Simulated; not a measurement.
# Electron–phonon scattering in Li2Re in the C11b ordering

How good a conductor is Li2Re in the C11b ordering when only phonons scatter, and how much computing does the answer need?

Program: an electronic-structure code. Level of theory: DFT PBE, scalar-relativistic, plane waves, PAW. Results are calculated unless marked as measured.

The structure was built from a prototype and need not be the compound's stable phase.

### Step 1. The starting structure

The structure is tetragonal, space group I4/mmm (No. 139). The conventional cell has a = 3.366 Å, b = 3.366 Å, c = 10.098 Å, α = 90.00°, β = 90.00°, γ = 90.00°. Re has 8 Li at 2.92 Å nearest. Nearest to Li lie 4 Re at 2.92 Å and 4 Li at 2.92 Å. Farther neighbours are not listed.

### Step 2. Rough relaxation

The start is far from rest, so a relaxation with loose thresholds does the first part.

Contents of input.yaml:

```yaml
crystal:
  lattice:
    - [3.36613, 0.0, 0.0]
    - [0.0, 3.36613, 0.0]
    - [1.68306, 1.68306, 5.04919]
  atoms:
    - { symbol: Re, position: [0.0, 0.0, 0.0] }
    - { symbol: Li, position: [0.66666667, 0.66666667, 0.66666667] }
    - { symbol: Li, position: [0.33333333, 0.33333333, 0.33333333] }
kpoints:
  mp_grid: { grid: [6, 6, 6] }
hamiltonian:
  xc: pbe
scf:
  occupations: { method: gaussian, width: 0.1 }
output:
  forces: true
  stress: true
  eigenvalues: true
relax:
  adjacent_minimum: "off"
  f_tol: 0.05
  max_steps: 80
  cell: { stress_tol: 0.5 }
```

Run with:

```sh
$ dft run input.yaml --threads 4 --pin off --max-ram 8192MiB --backend cpu --events-out ev --progress --plain --runs-dir out
```

Numbers of over 12 decimals in the logs are rounded to 6 here.

Log:

```text
The last accepted step is kept in <dir> (removed where the run ends without a failure and the disk answers)
Engine: dft, aarch64-unknown-linux-gnu
Pseudopotentials: kind: paw
Pseudopotential: Re, paw, valence charge 15, recommended cutoff 420 eV (normal), Re.paw
Pseudopotential: Li, paw, valence charge 3, recommended cutoff 420 eV (normal), Li.paw
Functional definition: PBE
  parameter kappa = 0.804
  parameter beta = 0.066725
  exchange = pbe_x(kappa = kappa, mu = beta*pi^2/3)
  correlation = pbe_c(beta = beta)
Crystal: 3 atoms, lattice volume = 57.212 Å³
Basis set: ecut = 420 eV, 1109 PW (Γ), exchange–correlation on 48×48×80 points (8 copies of the dense FFT grid, shifted against one another)
Bands: 15, of which v1, the nominal top of the filled ones, is band 11 counted from 1 (10 counted from 0)
Symmetry: 16 space group operations
Space group: I4/mmm (ITA 139), of the structure as read, at distance tolerance 3.9e-5 Å
k-points: 30 of 216
Non-local potential: Re, projectors of the file, l = 0: 3, l = 1: 2, l = 2: 2, l = 3: 1
Non-local potential: Li, projectors of the file, l = 0: 3, l = 1: 2, l = 2: 1
PAW form: soft (Blöchl's): semilocal exchange-correlation on the pseudo side does not see the compensation charge
PAW one-centre angular grid: Re, 590 points (default); XC on 64 Gauss nodes
PAW one-centre angular grid: Li, 110 points (default); XC on 64 Gauss nodes
Initial density: superposition of atomic densities (neutral atoms: chi_scale 0, normalization atom), corrected by the library's trained network
Initial wavefunctions: pseudopotential atomic-orbital guess
Functional: x = pbe(κ = 0.804, μ = 0.219515), c = pbe(β = 0.066725)
SCF iter   1: F=—  HF=-11274.032632 eV  |F-HF|=—  |Δ(HF+E_count)|=         —  Δρ=1.14e-2  dr2=8.66e-2  ethr=1.77e-3  ⟨swp⟩=3.3  Hψ=1957  notcnv=0
preconditioner: auto → Kerker (q_TF=auto, 2.309 Å⁻¹)  [metal: Δε(μ)=0.062 eV  Ē_g=4.037 eV  σ=0.100 eV  W_gap=0.34  n_scr=10 (ndim 8)  ℏωp=14.7 eV  f_vac=0.000  D(μ)=2.75/eV (n_scr^D=32)]
SCF iter   2: F=—  HF=-11274.016819 eV  |F-HF|=—  |Δ(HF+E_count)|=   1.58e-2  Δρ=4.99e-3  dr2=2.25e-2  ethr=4.12e-4  ⟨swp⟩=1.0  Hψ=690  notcnv=0
SCF iter   3: F=—  HF=-11274.012641 eV  |F-HF|=—  |Δ(HF+E_count)|=   4.18e-3  Δρ=9.51e-4  dr2=7.96e-4  ethr=1.07e-4  ⟨swp⟩=1.1  Hψ=455  notcnv=0
SCF iter   4: F=—  HF=-11274.012627 eV  |F-HF|=—  |Δ(HF+E_count)|=   1.45e-5  Δρ=1.87e-4  dr2=2.47e-5  ethr=3.79e-6  ⟨swp⟩=2.0  Hψ=527  notcnv=0
SCF iter   5: F=—  HF=-11274.012625 eV  |F-HF|=—  |Δ(HF+E_count)|=   1.75e-6  Δρ=5.05e-5  dr2=1.57e-6  ethr=1.18e-7  ⟨swp⟩=2.3  Hψ=621  notcnv=0
SCF iter   6: F=—  HF=-11274.012625 eV  |F-HF|=—  |Δ(HF+E_count)|=   2.73e-8  Δρ=1.87e-5  dr2=2.62e-7  ethr=7.48e-9  ⟨swp⟩=2.7  Hψ=727  notcnv=0
SCF iter   7: F=-11274.012625 eV  HF=-11274.012625 eV  |F-HF|=3.55e-8  |Δ(HF+E_count)|=   9.82e-9  Δρ=7.61e-6  dr2=5.30e-8  ethr=4.76e-10  ⟨swp⟩=3.8  Hψ=1358  notcnv=0
SCF 1 converged in 7 iterations: F = -11274.012625 eV  dr2 = 5.30e-8
  greatest PAW one-centre occupation: 1.000 electrons in one spin orbital (limit 2), on the Li atom at site 2 (counted from 0), in its partial waves of l = 0
relax step   1: F+E_penalty+E_count = -11274.01262503 eV  Δ(F+E_penalty+E_count) = +0.000e0 eV  max|allowed force component| = 7.499e-2 eV/Å  Δτ_max = 0.0000 Å  P = -15.205 GPa  Ω = 57.212 Å³  (7 SCF iters, dr2 threshold 1.00e-7 eV, accepted)
Crystal: 3 atoms, lattice volume = 51.115 Å³
Basis set: ecut = 420 eV, 1005 PW (Γ), exchange–correlation on 48×48×80 points (8 copies of the dense FFT grid, shifted against one another)
Initial density: handed on by an earlier stage of this run
Initial wavefunctions: those handed on with the density
iter 1 solved again at ethr=6.19e-4 eV; its pass at ethr=3.10e-3 eV (dr2=1.30e-1 eV) is discarded
SCF iter   1: F=—  HF=-11274.732346 eV  |F-HF|=—  |Δ(HF+E_count)|=         —  Δρ=1.05e-2  dr2=1.28e-1  ethr=6.19e-4  ⟨swp⟩=1.0  Hψ=2721  notcnv=0
preconditioner: auto → Kerker (q_TF=auto, 2.352 Å⁻¹)  [metal: Δε(μ)=0.047 eV  Ē_g=4.510 eV  σ=0.100 eV  W_gap=0.26  n_scr=10 (ndim 8)  ℏωp=15.6 eV  f_vac=0.000  D(μ)=2.31/eV (n_scr^D=24)]
SCF iter   2: F=—  HF=-11274.710006 eV  |F-HF|=—  |Δ(HF+E_count)|=   2.23e-2  Δρ=2.28e-3  dr2=2.89e-3  ethr=6.10e-4  ⟨swp⟩=2.1  Hψ=625  notcnv=0
SCF iter   3: F=—  HF=-11274.710055 eV  |F-HF|=—  |Δ(HF+E_count)|=   4.87e-5  Δρ=1.28e-3  dr2=6.46e-4  ethr=1.37e-5  ⟨swp⟩=1.6  Hψ=475  notcnv=0
SCF iter   4: F=—  HF=-11274.710064 eV  |F-HF|=—  |Δ(HF+E_count)|=   9.21e-6  Δρ=2.30e-4  dr2=4.09e-5  ethr=3.08e-6  ⟨swp⟩=2.7  Hψ=661  notcnv=0
SCF iter   5: F=—  HF=-11274.710058 eV  |F-HF|=—  |Δ(HF+E_count)|=   5.91e-6  Δρ=6.99e-5  dr2=4.63e-6  ethr=1.95e-7  ⟨swp⟩=2.0  Hψ=523  notcnv=0
SCF iter   6: F=—  HF=-11274.710058 eV  |F-HF|=—  |Δ(HF+E_count)|=   8.82e-8  Δρ=1.50e-5  dr2=3.22e-7  ethr=2.21e-8  ⟨swp⟩=1.1  Hψ=453  notcnv=0
SCF iter   7: F=-11274.710058 eV  HF=-11274.710058 eV  |F-HF|=1.37e-8  |Δ(HF+E_count)|=   2.25e-8  Δρ=5.64e-6  dr2=2.34e-8  ethr=1.43e-9  ⟨swp⟩=3.8  Hψ=1224  notcnv=0
SCF 2 converged in 7 iterations: F = -11274.710058 eV  dr2 = 2.34e-8
relax step   2: F+E_penalty+E_count = -11274.71005819 eV  Δ(F+E_penalty+E_count) = -6.974e-1 eV  max|allowed force component| = 1.432e-1 eV/Å  Δτ_max = 0.0045 Å  P = -14.017 GPa  Ω = 51.115 Å³  energy of the carried Pulay correction = +1.332e-3 eV  (7 SCF iters, dr2 threshold 3.00e-7 eV, accepted)
Crystal: 3 atoms, lattice volume = 46.039 Å³
Basis set: ecut = 420 eV, 869 PW (Γ), exchange–correlation on 48×48×80 points (8 copies of the dense FFT grid, shifted against one another)
iter 1 solved again at ethr=1.20e-3 eV; its pass at ethr=3.10e-3 eV (dr2=2.52e-1 eV) is discarded
SCF iter   1: F=—  HF=-11275.374557 eV  |F-HF|=—  |Δ(HF+E_count)|=         —  Δρ=1.36e-2  dr2=2.49e-1  ethr=1.20e-3  ⟨swp⟩=1.0  Hψ=2840  notcnv=0
preconditioner: auto → Kerker (q_TF=auto, 2.394 Å⁻¹)  [metal: Δε(μ)=0.016 eV  Ē_g=4.986 eV  σ=0.100 eV  W_gap=0.09  n_scr=10 (ndim 8)  ℏωp=16.4 eV  f_vac=0.000  D(μ)=2.23/eV (n_scr^D=24)]
SCF iter   2: F=—  HF=-11275.337831 eV  |F-HF|=—  |Δ(HF+E_count)|=   3.67e-2  Δρ=3.23e-3  dr2=1.30e-2  ethr=1.18e-3  ⟨swp⟩=2.0  Hψ=574  notcnv=0
SCF iter   3: F=—  HF=-11275.336424 eV  |F-HF|=—  |Δ(HF+E_count)|=   1.41e-3  Δρ=1.71e-3  dr2=3.14e-3  ethr=6.18e-5  ⟨swp⟩=1.2  Hψ=474  notcnv=0
SCF iter   4: F=—  HF=-11275.335648 eV  |F-HF|=—  |Δ(HF+E_count)|=   7.75e-4  Δρ=3.35e-4  dr2=1.12e-4  ethr=1.50e-5  ⟨swp⟩=2.3  Hψ=597  notcnv=0
SCF iter   5: F=—  HF=-11275.335641 eV  |F-HF|=—  |Δ(HF+E_count)|=   7.06e-6  Δρ=1.12e-4  dr2=8.74e-6  ethr=5.34e-7  ⟨swp⟩=2.0  Hψ=529  notcnv=0
[...]
relax step  10: F+E_penalty+E_count = -11276.62873231 eV  Δ(F+E_penalty+E_count) = -4.062e-2 eV  max|allowed force component| = 1.315e-1 eV/Å  Δτ_max = 0.0063 Å  P = -0.154 GPa  Ω = 42.082 Å³  energy of the carried Pulay correction = +3.606e-3 eV  (6 SCF iters, dr2 threshold 3.00e-7 eV, accepted)
relax step  11: F+E_penalty+E_count = -11276.63068218 eV  Δ(F+E_penalty+E_count) = -1.950e-3 eV  max|allowed force component| = 3.263e-2 eV/Å  Δτ_max = 0.0354 Å  P = -0.117 GPa  Ω = 42.607 Å³  energy of the carried Pulay correction = +3.463e-3 eV  (6 SCF iters, dr2 threshold 3.00e-7 eV, accepted)
relax step  12: F+E_penalty+E_count = -11276.63404283 eV  Δ(F+E_penalty+E_count) = -3.361e-3 eV  max|allowed force component| = 6.383e-3 eV/Å  Δτ_max = 0.0118 Å  P = +0.176 GPa  Ω = 42.277 Å³  energy of the carried Pulay correction = +3.553e-3 eV  (6 SCF iters, dr2 threshold 3.00e-7 eV, accepted)
relax step  13: F+E_penalty+E_count = -11276.69388992 eV  Δ(F+E_penalty+E_count) = -5.985e-2 eV  max|allowed force component| = 2.817e-3 eV/Å  Δτ_max = 0.0000 Å  P = +1.932 GPa  Ω = 42.277 Å³  stress off target by 5.64e0 GPa  SCF on the basis re-selected at this cell (its energy is not comparable with the rows above)  (6 SCF iters)
relax step  14: F+E_penalty+E_count = -11276.73312562 eV  Δ(F+E_penalty+E_count) = -3.924e-2 eV  max|allowed force component| = 2.137e-2 eV/Å  Δτ_max = 0.0273 Å  P = +0.602 GPa  Ω = 43.707 Å³  energy of the carried Pulay correction = -4.637e-4 eV  (6 SCF iters, dr2 threshold 3.00e-7 eV, accepted)
relax step  15: F+E_penalty+E_count = -11276.75302368 eV  Δ(F+E_penalty+E_count) = -1.990e-2 eV  max|allowed force component| = 2.316e-2 eV/Å  Δτ_max = 0.0199 Å  P = +1.014 GPa  Ω = 44.570 Å³  energy of the carried Pulay correction = -7.023e-4 eV  (6 SCF iters, dr2 threshold 3.00e-7 eV, accepted)
relax step  16: F+E_penalty+E_count = -11276.75412339 eV  Δ(F+E_penalty+E_count) = -1.100e-3 eV  max|allowed force component| = 2.190e-2 eV/Å  Δτ_max = 0.0070 Å  P = -0.392 GPa  Ω = 45.511 Å³  energy of the carried Pulay correction = -1.003e-3 eV  (6 SCF iters, dr2 threshold 3.00e-7 eV, accepted)
relax step  17: F+E_penalty+E_count = -11276.75467454 eV  Δ(F+E_penalty+E_count) = -5.511e-4 eV  max|allowed force component| = 7.641e-3 eV/Å  Δτ_max = 0.0004 Å  P = -0.032 GPa  Ω = 45.251 Å³  energy of the carried Pulay correction = -9.233e-4 eV  (6 SCF iters, dr2 threshold 3.00e-7 eV, accepted)
Basis set: ecut = 420 eV, 871 PW (Γ), exchange–correlation on 36×36×100 points (8 copies of the dense FFT grid, shifted against one another)
iter 1 solved again at ethr=1.78e-7 eV; its pass at ethr=3.10e-3 eV (dr2=3.73e-5 eV) is discarded
SCF iter   1: F=—  HF=-11276.755995 eV  |F-HF|=—  |Δ(HF+E_count)|=         —  Δρ=2.80e-4  dr2=1.61e-6  ethr=1.78e-7  ⟨swp⟩=3.0  Hψ=3232  notcnv=0
preconditioner: auto → none  [insulator: Δε(μ)=0.165 eV  Ē_g=6.073 eV  σ=0.100 eV  W_gap=0.54  n_scr=4 (ndim 8)  ℏωp=16.6 eV  f_vac=0.000  D(μ)=1.97/eV (n_scr^D=14)  ε∞_Penn≈8.4]
SCF iter   2: F=—  HF=-11276.756105 eV  |F-HF|=—  |Δ(HF+E_count)|=   1.09e-4  Δρ=1.40e-4  dr2=3.97e-7  ethr=7.68e-9  ⟨swp⟩=2.1  Hψ=739  notcnv=0
iter 3 did not close the SCF: its close was put off for the readings that it lacked (scf_convergence_deferred on its scf_iter line)
SCF iter   3: F=-11276.756140 eV  HF=-11276.756140 eV  |F-HF|=6.53e-9  |Δ(HF+E_count)|=   3.55e-5  Δρ=3.36e-6  dr2=1.59e-9  ethr=1.89e-9  ⟨swp⟩=2.0  Hψ=735  notcnv=0
iter 4 did not close the SCF: its close was put off for the readings that it lacked (scf_convergence_deferred on its scf_iter line)
SCF iter   4: F=-11276.756140 eV  HF=-11276.756140 eV  |F-HF|=1.55e-10  |Δ(HF+E_count)|=   7.02e-9  Δρ=7.90e-7  dr2=3.68e-10  ethr=7.56e-12  ⟨swp⟩=2.1  Hψ=764  notcnv=0
iter 5 did not close the SCF: its close was put off for the readings that it lacked (scf_convergence_deferred on its scf_iter line)
SCF iter   5: F=-11276.756140 eV  HF=-11276.756140 eV  |F-HF|=4.55e-11  |Δ(HF+E_count)|=  1.46e-11  Δρ=2.03e-7  dr2=6.26e-11  ethr=1.75e-12  ⟨swp⟩=2.7  Hψ=705  notcnv=0
SCF iter   6: F=-11276.756140 eV  HF=-11276.756140 eV  |F-HF|=0.00e0  |Δ(HF+E_count)|=  3.64e-12  Δρ=3.47e-8  dr2=1.25e-12  ethr=1.00e-12  ⟨swp⟩=1.2  Hψ=1025  notcnv=0
SCF 18 converged in 6 iterations: F = -11276.756140 eV  dr2 = 1.25e-12
relax step  18: F+E_penalty+E_count = -11276.75614008 eV  Δ(F+E_penalty+E_count) = -1.466e-3 eV  max|allowed force component| = 7.400e-3 eV/Å  Δτ_max = 0.0000 Å  P = -0.001 GPa  Ω = 45.251 Å³  stress off target by 1.48e-1 GPa  SCF on the basis re-selected at this cell (its energy is not comparable with the rows above)  (6 SCF iters)
basis re-selected at this cell: Δ(F+E_penalty+E_count) = -1.466e-3 eV, ΔP = +0.031 GPa vs the last step (what re-selecting the basis moved, of the pressure what is left beyond the Pulay correction that the steps carried, after the strain that the cell walked since its last selection, with what the two solves' SCF thresholds leave and, on support functions, any second-order correction that the steps lacked; it is no measure of the basis error at this ecutwfc). The dense FFT grid was sized anew with the basis: this SCF ran on 18×18×50 points, the steps before it on 18×18×45, so part of this shift can come from that change (see relax.cell in the input reference). [rest of the remark cut]
SCF converged after 6 iterations
Free energy (F): -11276.756140 eV
Harris-Foulkes:  -11276.756140 eV  (|F-HF|=0.00e0)
Internal energy: -11276.746307 eV  (E = F + TS)
E sigma→0 (E₀):  -11276.751224 eV
Entropy (-TS):   -0.009833 eV (-3.278 meV/atom)
Fermi energy:    8.822361 eV
--- Per-component energies (eV) ---
  E_band       = -431.283560
  E_kinetic    = 583.127582
  E_local      = -2575.965397  (includes V_loc(G=0)·N_el)
  E_nonlocal   = -14.869839
  E_hartree    = 1037.875740
  E_xc         = -423.782564
  E_vxc        = -329.645598  (∫ρ·V_xc dr)
  E_paw        = -8701.766158  (= ΣΔE_a)
  E_vpaw       = -169.681695  (= ΣTr[D̂ρ^β])
  E_aug_tail   = -0.000051  (compensation charges beyond the density's cutoff)
  E_ewald      = -1181.365621
  E_smearing   = -0.009833  (= −TS)
  E_closure    = -0.000000  (closes the sum)
  Σ components = -11276.756140   (vs F -11276.756140, Δ=0.00e0)
--- Forces (eV/Å), atoms counted from 1 ---
  atom   1  Re    -0.00000000     0.00000000     0.00000000
  atom   2  Li     0.00000000     0.00000000    -0.00739991
  atom   3  Li    -0.00000000    -0.00000000     0.00739991
  max |Σ_I F_I| component: 2.60e-18 eV/Å
--- Stress (GPa, compression-positive) ---
       -0.075482       0.000000      -0.000000
        0.000000      -0.075482      -0.000000
       -0.000000      -0.000000       0.147880
  P = ⅓ Tr σ = -0.0010 GPa (-0.010 kbar)
--- Band table (eV; the first three rows and the last of 30) ---
  k-point 0: bands = [... 7 lower, 3.7238, 5.2676, 7.2987, 7.5956, 10.8830, 10.8830, 12.8321, 15.0496]
  k-point 1: bands = [... 7 lower, 3.7238, 5.3280, 6.8094, 8.0966, 10.8832, 10.8832, 12.8321, 14.8193]
  k-point 2: bands = [... 7 lower, 3.7238, 5.5074, 6.2789, 8.6043, 10.8837, 10.8837, 12.8321, 14.3925]
  k-point 29: bands = [... 7 lower, 6.2781, 6.2849, 9.6170, 12.9686, 13.3223, 15.0980, 15.5726, 16.0420]
--- Relaxed structure (16 steps of the walk, 16 accepted, 2 SCFs on fresh bases) ---
  F+E_penalty+E_count = -11276.75614008 eV   max|allowed force component| = 7.400e-3 eV/Å   (the final SCF, on the basis selected at the relaxed cell)
  cell:  # Å, volume = 45.2506 Å³
    - [2.538706, -3.1114946532763345e-13, 1.2569868163680776e-6]
    - [-3.1114946535710863e-13, 2.538706, 1.2569868164276092e-6]
    - [1.269350, 1.269350, 7.021013]
  atoms:
    - { symbol: Re, position: [-1.1183731953837247e-18, -1.1183727474267756e-18, 2.2367493855535824e-18] }
    - { symbol: Li, position: [0.655062, 0.655062, 0.689876] }
    - { symbol: Li, position: [0.344938, 0.344938, 0.310124] }
```

Wall time 7.8 s (4 threads of Arm Neoverse V2, shared host); peak memory 0.34 GiB.

Step by step:

| step | energy less that of the first step (eV) | largest force component (eV/Å) | pressure (GPa) | volume (Å³) |
| --- | --- | --- | --- | --- |
| 1 | 0.0000 | 0.0750 | -15.20 | 57.21 |
| 2 | -0.6974 | 0.1432 | -14.02 | 51.11 |
| 3 | -1.3230 | 0.2375 | -11.77 | 46.04 |
| 4 | -1.8497 | 0.2338 | -7.28 | 41.62 |
| 5 | -2.1945 | 0.0646 | -0.30 | 38.13 |
| 6 | -2.3192 | 0.0952 | 4.03 | 37.57 |
| 7 | -2.4205 | 0.0391 | 2.65 | 38.91 |
| 8 | -2.5061 | 0.0926 | 2.31 | 39.82 |
| 9 | -2.5755 | 0.1084 | 2.22 | 40.96 |
| 10 | -2.6161 | 0.1315 | -0.15 | 42.08 |
| 11 | -2.6181 | 0.0326 | -0.12 | 42.61 |
| 12 | -2.6214 | 0.0064 | 0.18 | 42.28 |
| 13* | -2.6813 | 0.0028 | 1.93 | 42.28 |
| 14 | -2.7205 | 0.0214 | 0.60 | 43.71 |
| 15 | -2.7404 | 0.0232 | 1.01 | 44.57 |
| 16 | -2.7415 | 0.0219 | -0.39 | 45.51 |
| 17 | -2.7421 | 0.0076 | -0.03 | 45.25 |
| 18* | -2.7435 | 0.0074 | 0.00 | 45.25 |

Relaxation steps marked * repeat the geometry before them on a plane-wave basis chosen anew for their cell, so energy and pressure can jump there.

The run keeps the 16 symmetry operations that it works with, so distortions that break them were not tested.

```csv
cell as run,before,after,change
a (Å),3.366,2.539,-24.6 %
b (Å),3.366,2.539,-24.6 %
c (Å),5.582,7.247,+29.8 %
α (°),72.45,79.91,+10.3 %
β (°),72.45,79.91,+10.3 %
volume (Å³/atom),19.07,15.08,-20.9 %
```

The atoms that moved most (Å, as changes of fractional coordinates times the final cell):

| atom | dx | dy | dz | length |
| --- | --- | --- | --- | --- |
| Li2 | 0.000 | 0.000 | 0.163 | 0.163 |
| Li3 | 0.000 | 0.000 | -0.163 | 0.163 |

Final coordinates:

```cif
data_structure
_symmetry_space_group_name_H-M 'P 1'
_symmetry_Int_Tables_number 1
_cell_length_a 2.5387
_cell_length_b 2.5387
_cell_length_c 7.2469
_cell_angle_alpha 79.912
_cell_angle_beta 79.912
_cell_angle_gamma 90.000
_cell_volume 45.25
loop_
_atom_site_label
_atom_site_type_symbol
_atom_site_fract_x
_atom_site_fract_y
_atom_site_fract_z
_atom_site_occupancy
Re1 Re 0.00000 0.00000 0.00000 1
Li2 Li 0.65506 0.65506 0.68988 1
Li3 Li 0.34494 0.34494 0.31012 1
```

This step gave:

```yaml
pressure: -0.001028 GPa
volume_per_atom: 15.08 Å³
metallic_on_mesh: yes
gap_on_the_k_mesh: 0 eV
```

The largest force is now 0.0074 eV/Å and the largest stress component 0.15 GPa.

### Step 3. Relaxation

The structure is brought to rest under this functional.

input.yaml, the sections that differ from step 2:

```yaml
crystal:
  lattice:
    - [2.5387061056, 0.0, 1.257e-06]
    - [0.0, 2.5387061056, 1.257e-06]
    - [1.2693495765, 1.2693495765, 7.0210127532]
  atoms:
    - { symbol: Re, position: [0.0, 0.0, 0.0] }
    - { symbol: Li, position: [0.6550622096, 0.6550622096, 0.6898755808] }
    - { symbol: Li, position: [0.3449377904, 0.3449377904, 0.3101244192] }
kpoints:
  mp_grid: { grid: [12, 12, 12] }
relax:
  adjacent_minimum: "off"
  f_tol: 0.005
  max_steps: 80
  cell: { stress_tol: 0.05 }
# hamiltonian, scf, output: as in step 2
```

Log:

```text
[the first part of the log is left out]
  E_vxc        = -329.519091  (∫ρ·V_xc dr)
  E_paw        = -8701.703436  (= ΣΔE_a)
  E_vpaw       = -169.574873  (= ΣTr[D̂ρ^β])
  E_aug_tail   = -0.000052  (compensation charges beyond the density's cutoff)
  E_ewald      = -1178.930863
  E_smearing   = -0.007030  (= −TS)
  E_closure    = -0.000000  (closes the sum)
  Σ components = -11276.761579   (vs F -11276.761579, Δ=0.00e0)
--- Forces (eV/Å), atoms counted from 1 ---
  atom   1  Re     0.00000000     0.00000000     0.00000000
[...]
P = ⅓ Tr σ = -0.0029 GPa (-0.029 kbar)
--- Band table (eV; the first three rows and the last of 163) ---
[...]
--- Relaxed structure (4 steps of the walk, 4 accepted, 1 SCFs on fresh bases) ---
[...]
cell:  # Å, volume = 45.7548 Å³
    - [2.550610, -3.126471525821457e-13, 1.2628862694419808e-6]
    - [-3.1264715258210477e-13, 2.550610, 1.2628862694418982e-6]
    - [1.275301, 1.275301, 7.033135]
  atoms:
    - { symbol: Re, position: [0, 0, 0] }
    - { symbol: Li, position: [0.654792, 0.654792, 0.690415] }
    - { symbol: Li, position: [0.345208, 0.345208, 0.309585] }
```

Elapsed: 6.8 s, on 4 threads; peak memory 0.42 GiB.

Step by step:

```
step  energy less that of the first step (eV)  largest force component (eV/Å)  pressure (GPa)  volume (Å³)
   1                                   0.0000                          0.0137            1.20        45.25
   2                                  -0.0006                          0.0265           -0.93        46.12
   3                                  -0.0019                          0.0100           -0.01        45.81
   4                                  -0.0020                          0.0005            0.00        45.75
   5                                  -0.0022                          0.0005            0.00        45.75
```

The log counts 1 steps on a newly chosen plane-wave basis, not all of them marked here; energy and pressure can jump at such steps.

```
conventional cell, symmetrised  before   after  change
                         a (Å)   2.539   2.551  +0.5 %
                         b (Å)   2.539   2.551  +0.5 %
                         c (Å)  14.042  14.066  +0.2 %
              volume (Å³/atom)   15.08   15.25  +1.1 %
```

Final coordinates:

```
Re Li
1.0
     2.55061    0.00000    0.00000
     0.00000    2.55061    0.00000
     1.27530    1.27530    7.03313
Re Li
1 2
Direct
  0.00000 0.00000 0.00000
  0.65479 0.65479 0.69042
  0.34521 0.34521 0.30958
```

This step gave:

* pressure: -0.002915 GPa
* volume per atom: 15.25 Å³

The largest force is now 4.5e-4 eV/Å and the largest stress component 0.0066 GPa.

[end of part 1 of 5]

[Logs are printed without paths, hosts, clocks, repeated set-up lines and the standing remarks that a program may print on its own settings, such as how far it seeks lower states.]

[Hosts, paths, dates, database ids (printed as entryN), source tags and the programs' standing remarks are cut or masked in the printed files.]
